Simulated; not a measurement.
# Simulated STM of Co monolayer on Mo(110), started ferromagnetic, part 4 of 4

What would an STM show on Co monolayer on Mo(110), started ferromagnetic at several biases?

Plane-wave DFT, PBE, built-in PAW (the session's first sound run).

So far, work function, upper face (eV): step 2 (relaxation) 4.30; step 3 (band densities for the images) 4.29.

## Step 5: Varying the input: accuracy = "high" and hamiltonian.dispersion = "d3bjatm"

This step: plane-wave DFT, PBE, built-in PAW; Tersoff-Hamann images, but for the change named below.

Another changed input: it repeats the earlier run that gave the images with accuracy to high and hamiltonian.dispersion to d3bjatm; its output block differs too.

input.yaml reads:

```yaml
crystal:
  lattice:
    - [4.4547727215, 0.0, 0.0]
    - [0.0, 3.15, 0.0]
    - [0.0, 0.0, 25.66655784]
  atoms:
    - { symbol: Mo, position: [0.0, 0.0, 0.3311702353] }
    - { symbol: Mo, position: [0.5, 0.5, 0.3311702353] }
    - { symbol: Mo, position: [0.0, 0.5, 0.4179518901] }
    - { symbol: Mo, position: [0.5, 0.0, 0.4179518901] }
    - { symbol: Mo, position: [0.0, 0.0, 0.5052897962] }
    - { symbol: Mo, position: [0.5, 0.5, 0.5052897962] }
    - { symbol: Mo, position: [0.0, 0.5, 0.5927360429] }
    - { symbol: Mo, position: [0.5, 0.0, 0.5927360429] }
    - { symbol: Co, position: [0.0, 0.0, 0.6664816784], spin: 3.0 }
    - { symbol: Co, position: [0.5, 0.5, 0.6664816784], spin: 3.0 }
magnetization:
  spin_polarized: true
kpoints:
  mp_grid: { grid: [14, 20, 1] }
hamiltonian:
  xc: pbe
  dispersion: d3bjatm
scf:
  occupations: { method: fermi_dirac, width: 0.05 }
  convergence: { dr2_threshold: 1.0e-09 }
  n_extra_bands: 22
efield:
  axis: 3
  dipole_correction: true
  ramp_position: 0.97
  ramp_width: 0.06
output:
  band_densities: [{ e_range: [-0.7, 0] }, { e_range: [0, 0.7] }]
  write_potential: true
  write_density: true
  volumetric_format: npy
accuracy: high
```

Command:

```sh
$ dft run input.yaml --threads 4 --pin off --max-ram 6144MiB --backend cpu --events-out ev --progress --plain --runs-dir out
```

Numbers of over 12 decimals in the logs are rounded to 6 here.

What it wrote:

```text
[...]
Crystal: 10 atoms, lattice volume = 360.167 Å³
Basis set: ecut = 420 eV, 7057 PW (Γ)
Bands: 95, of which v1, the nominal top of the filled ones, is band 73 counted from 1 (72 counted from 0)
Symmetry: 8 space group operations
k-points: 88 of 280
[...]
Starting moments: Σ|m| = 6 μB on 2 of 10 sites
[...]
SCF iter   1: F=—  HF=-49905.002560 eV  |F-HF|=—  |Δ(HF+E_count)|=         —  Δρ=4.57e-2 (↑4.08e-2 ↓4.57e-2)  dr2=5.57e1  dr2_m=2.65e0  M=3.936 μB ∫|m|=4.281 μB  β_m=0.87  ethr=3.10e-3  p=0.000 e·Å  D=3.94e-6 V/Å  ΔV_dip=-0.00 eV  dr2_dipole=1.35e1  V_vac-E_F(+/−)=6.37/6.37 eV  ⟨swp⟩=8.3  Hψ=73844  notcnv=0  defer=109
[...]
SCF iter  16: F=-49900.218145 eV  HF=-49900.218145 eV  |F-HF|=1.67e-10  |Δ(HF+E_count)|=   3.74e-9  Δρ=1.58e-7 (↑7.44e-8 ↓1.58e-7)  dr2=2.23e-10  dr2_m=1.74e-11  M=2.708 μB ∫|m|=3.326 μB  ethr=1.00e-12  p=0.025 e·Å  D=1.24e-2 V/Å  ΔV_dip=-0.32 eV  dr2_dipole=2.77e-18  V_vac-E_F(+/−)=4.29/4.61 eV  ⟨swp⟩=10.0  Hψ=65946  notcnv=0
WARN: dispersion: an atom stands within reach of a switch of its C6 between two reference coordination numbers of its element: through that C6 alone, e_disp changes by 0.025 eV or more while the distances to its neighbours run over a stretch of 0.05 Å that contains this geometry (sites counted from 0 in the run's list of atoms or, in a supercell that it derives, in that cell's: here a list of 10) — site 8 (Co): coordination number 4.984 (about 4.51 to 5.46 with every neighbour 0.05 Å farther or nearer), switch near 5.352 between the references 2.926 (weight 1.00) and 7.779 (weight 0.00), e_disp changing by some 0.06 eV; [rest of the remark cut]
SCF 1 converged in 16 iterations: F = -49900.218145 eV  dr2 = 2.23e-10
[...]
SCF converged after 16 iterations
Magnetization: 2.7079 μB (74.3539 up, 71.6461 down)
Absolute magnetization: 3.3357 μB (∫|ρ↑−ρ↓|, with the PAW one-centre terms)
[...]
Per-site moments (μB) at R_I (Å): [(0.00104785, 1.125292), (0.00104785, 1.125292), (-0.00184837, 1.125292), (-0.00184837, 1.125292), (-0.021859, 1.125292), (-0.021859, 1.125292), (-0.011009, 1.015731), (-0.011009, 1.015731), (1.431577, 1.015731), (1.431577, 1.015731)]
Free energy (F): -49900.218145 eV
[...]
Internal energy: -49900.129135 eV  (E = F + TS)
E sigma→0 (E₀):  -49900.173640 eV
Entropy (-TS):   -0.089010 eV (-8.901 meV/atom)
Fermi energy:    5.903671 eV
Dipole field:    D = 0.012395 V/Å  (p = 0.024672 e·Å, saw-weighted, corrected)
Work function:   Φ+ = 4.2869 eV   Φ− = 4.6051 eV
[...]
--- Band table (eV; the first three rows and the last of 176) ---
  k-point 0 ↑: bands = [... 69 lower, 5.0979, 5.2006, 5.2324, 6.0809, 6.4493, 6.4971, 6.5882, 6.8424, ... 18 higher]
  k-point 1 ↑: bands = [... 69 lower, 5.0571, 5.1233, 5.3132, 6.1127, 6.3356, 6.3499, 6.6734, 6.9431, ... 18 higher]
  k-point 2 ↑: bands = [... 69 lower, 4.9531, 5.0193, 5.4192, 6.0323, 6.1856, 6.2107, 6.6236, 7.1285, ... 18 higher]
  k-point 87 ↓: bands = [... 69 lower, 6.2029, 6.2095, 6.2095, 7.2304, 7.2304, 7.4236, 7.4236, 7.5425, ... 18 higher]
--- Band densities, each state counted as filled ---
  window                                       electrons  max residual (eV)  cut levels
  e_range: [-0.7, 0]                 2.653571 + 4.103571             2.5e-6           0
  e_range: [0, 0.7]                  3.371429 + 4.571429             5.0e-4           0
```

Wall time 4.9 min (4 threads of Arm Neoverse V2, shared host); peak memory 5.6 GiB.

This step gave:

| Property | Result |
| --- | --- |
| energy at zero smearing | -49900.1736 eV |
| dipole along the normal | 0.02467 e·Å |
| decay constant at -0.7 V | 1.159 Å⁻¹ |
| decay constant at +0.7 V | 1.017 Å⁻¹ |
| step between the vacuum levels | -0.3181 eV |

Tip height over the top atom over a1 and a2. Constant current at the density 2.818e-04 e/Å^3, sample bias -0.7 V.

Ten even steps from '0' (2.968 Å) to '9' (3.017 Å):
```
999986420002468999
999986421012468999
888887532123578888
778887543234578887
667777654345677776
556777665456677765
445677766666777654
334678877777887643
223578888888887532
113568999899986531
012468999999986421
002468999999986420
002468999999986420
012468999999986421
113568999899986531
223578888888887532
334678877777887643
445677766666777654
556777665456677765
667777654345677776
778887543234578887
888887532123578888
999986421012468999
999986420002468999
999986420002468999
```
Columns: a1 from 0 to 0.944; rows upwards: a2 from 0 to 0.96.

Tip height over the top atom over a1 and a2. Constant current at the density 2.881e-04 e/Å^3, sample bias -0.7 V, tip polarisation 0.4 along the up spin.

Ten even steps from '_' (2.972 Å) to '@' (3.022 Å):
```
@@@@@@%%**++--..______..--++**%%@@@@
@@@@%%%%**++--::______::--++**%%%%@@
%%%%%%##**++--::......::--++**##%%%%
%%######**++==--::::::--==++**######
**********++++==------==++++********
++++++++++++++++++++++++++++++++++++
======++++++**************++++++====
------==++****##########****++==----
::::--==++**##%%%%%%%%%%##**++==--::
__..::--++**##%%@@@@@@%%##**++--::..
____..--++**%%@@@@@@@@@@%%**++--..__
____..--++**%%@@@@@@@@@@%%**++--..__
____..--++**%%@@@@@@@@@@%%**++--..__
____..--++**%%@@@@@@@@@@%%**++--..__
__..::--++**##%%@@@@@@%%##**++--::..
::::--==++**##%%%%%%%%%%##**++==--::
------==++****##########****++==----
======++++++**************++++++====
++++++++++++++++++++++++++++++++++++
**********++++==------==++++********
%%######**++==--::::::--==++**######
%%%%%%##**++--::......::--++**##%%%%
@@@@%%%%**++--::______::--++**%%%%@@
@@@@@@%%**++--..______..--++**%%@@@@
@@@@@@%%**++--..______..--++**%%@@@@
```
Columns: a1 from 0 to 0.944; rows upwards: a2 from 0 to 0.96.

Tip height over the top atom over a1 and a2. Constant current at the density 6.025e-04 e/Å^3, sample bias +0.7 V.

Ten even steps from '_' (2.978 Å) to '@' (3.027 Å):
```
@@@@%%**==::..__________..::==**%%@@
@@@@##**==::....______....::==**##@@
%%%%##++==--::..........::--==++##%%
####**++==--::::::::::::::--==++**##
****++==----------------------==++**
++++====------==========------====++
====--------==++++**++++==--------==
----::::--==++**######**++==--::::--
..::::::--==++####%%####++==--::::::
........--==**##%%@@%%##**==--......
______..::==**%%@@@@@@%%**==::..____
______..::==**%%@@@@@@%%**==::..____
______..::==**%%@@@@@@%%**==::..____
______..::==**%%@@@@@@%%**==::..____
........--==**##%%@@%%##**==--......
..::::::--==++####%%####++==--::::::
----::::--==++**######**++==--::::--
====--------==++++**++++==--------==
++++====------==========------====++
****++==----------------------==++**
####**++==--::::::::::::::--==++**##
%%%%##++==--::..........::--==++##%%
@@@@##**==::....______....::==**##@@
@@@@%%**==::..__________..::==**%%@@
@@@@%%**==::..__________..::==**%%@@
```
Columns: a1 from 0 to 0.944; rows upwards: a2 from 0 to 0.96.

Tip height over the top atom over a1 and a2. Constant current at the density 5.686e-04 e/Å^3, sample bias +0.7 V, tip polarisation 0.4 along the up spin.

Ten even steps from '0' (2.980 Å) to '9' (3.024 Å):
```
998642100000124689
997642110001124679
887643211111234678
776543222222234567
665443333333334456
554433344444333445
443333455655433334
222234567776543222
222234577877543222
011234678987643211
000124689998642100
000124689998642100
000124689998642100
000124689998642100
011234678987643211
222234577877543222
222234567776543222
443333455655433334
554433344444333445
665443333333334456
776543222222234567
887643211111234678
997642110001124679
998642100000124689
998642100000124689
```
Columns: a1 from 0 to 0.944; rows upwards: a2 from 0 to 0.96.

| quantity | this run | earlier run | difference |
| --- | --- | --- | --- |
| work function, upper face (eV) | 4.287 | 4.287 | 2.9e-5 |
| work function, lower face (eV) | 4.605 | 4.605 | 1.3e-4 |
| dipole along the normal (e·Å) | 0.02467 | 0.02466 | 8.3e-6 |
| total moment (μB) | 2.708 | 2.708 | 7.3e-6 |
| decay constant at -0.7 V (Å⁻¹) | 1.159 | 1.160 | -7.1e-4 |
| corrugation at -0.7 V, setpoint from 3 Å (Å) | 0.04901 | 0.04868 | 3.3e-4 |
| corrugation at -0.7 V, setpoint from 3 Å, polarised tip (Å) | 0.05041 | 0.04985 | 5.6e-4 |
| decay constant at +0.7 V (Å⁻¹) | 1.017 | 1.018 | -7.5e-4 |
| corrugation at +0.7 V, setpoint from 3 Å (Å) | 0.04942 | 0.04839 | 0.0010 |

Nothing in the table moves by 0.01 in its unit (for the dipole 0.5 % and 5e-5 e·Å).

## Step 6: Summary of results

```json
{"work function": "4.29 eV", "filled states, sample bias -0.2 V, setpoint the mean density at 3 Å": "corrugation 0.053 Å, highest over Co", "filled states, sample bias -0.2 V, setpoint the mean density at 5 Å": "corrugation 0.0042 Å, too flat to name a site", "filled states, sample bias -0.7 V, setpoint the mean density at 3 Å": "corrugation 0.049 Å, highest over Co", "filled states, sample bias -0.7 V, setpoint the mean density at 5 Å": "corrugation 0.0042 Å, too flat to name a site", "filled states, sample bias -1.5 V, setpoint the mean density at 3 Å": "corrugation 0.012 Å, highest 1.3 Å off the nearest upper atom (Co)", "filled states, sample bias -1.5 V, setpoint the mean density at 5 Å": "corrugation 0.0032 Å, too flat to name a site", "empty states, sample bias +0.2 V, setpoint the mean density at 3 Å": "corrugation 0.044 Å, highest over Co", "empty states, sample bias +0.2 V, setpoint the mean density at 5 Å": "corrugation 0.0018 Å, too flat to name a site", "empty states, sample bias +0.7 V, setpoint the mean density at 3 Å": "corrugation 0.048 Å, highest over Co", "empty states, sample bias +0.7 V, setpoint the mean density at 5 Å": "corrugation 0.0030 Å, too flat to name a site", "empty states, sample bias +1.5 V, setpoint the mean density at 3 Å": "corrugation 0.058 Å, highest over Co", "empty states, sample bias +1.5 V, setpoint the mean density at 5 Å": "corrugation 0.0043 Å, too flat to name a site"}
```

What this shows: The bright spots lie over Co or, by bias and height, over a site between the upper atoms in the filled states and over Co in the empty states, with corrugations from 0.0018 to 0.058 Å. Between 3 and 5 Å the density falls as exp(−2κz) with κ from 0.95 to 1.20 Å⁻¹, so the current drops by a factor of 6.7 to 11 per ångström. A spin-polarised tip changes the corrugation; over all biases run the largest change is from 0.012 to 0.023 Å. The Tersoff-Hamann model takes an s-wave tip and leaves out forces between tip and sample. The in-plane cell was held at the value typed in, not relaxed. The magnetic order is the one reached from the typed start; other orders were not compared. Spin-orbit coupling is left out, which matters for the bands of elements this heavy.

[Logs are printed without paths, hosts, clocks, repeated set-up lines and the standing remarks that a program may print on its own settings, such as how far it seeks lower states.]

[Hosts, paths, dates, database ids (printed as entryN), source tags and the programs' standing remarks are cut or masked in the printed files.]
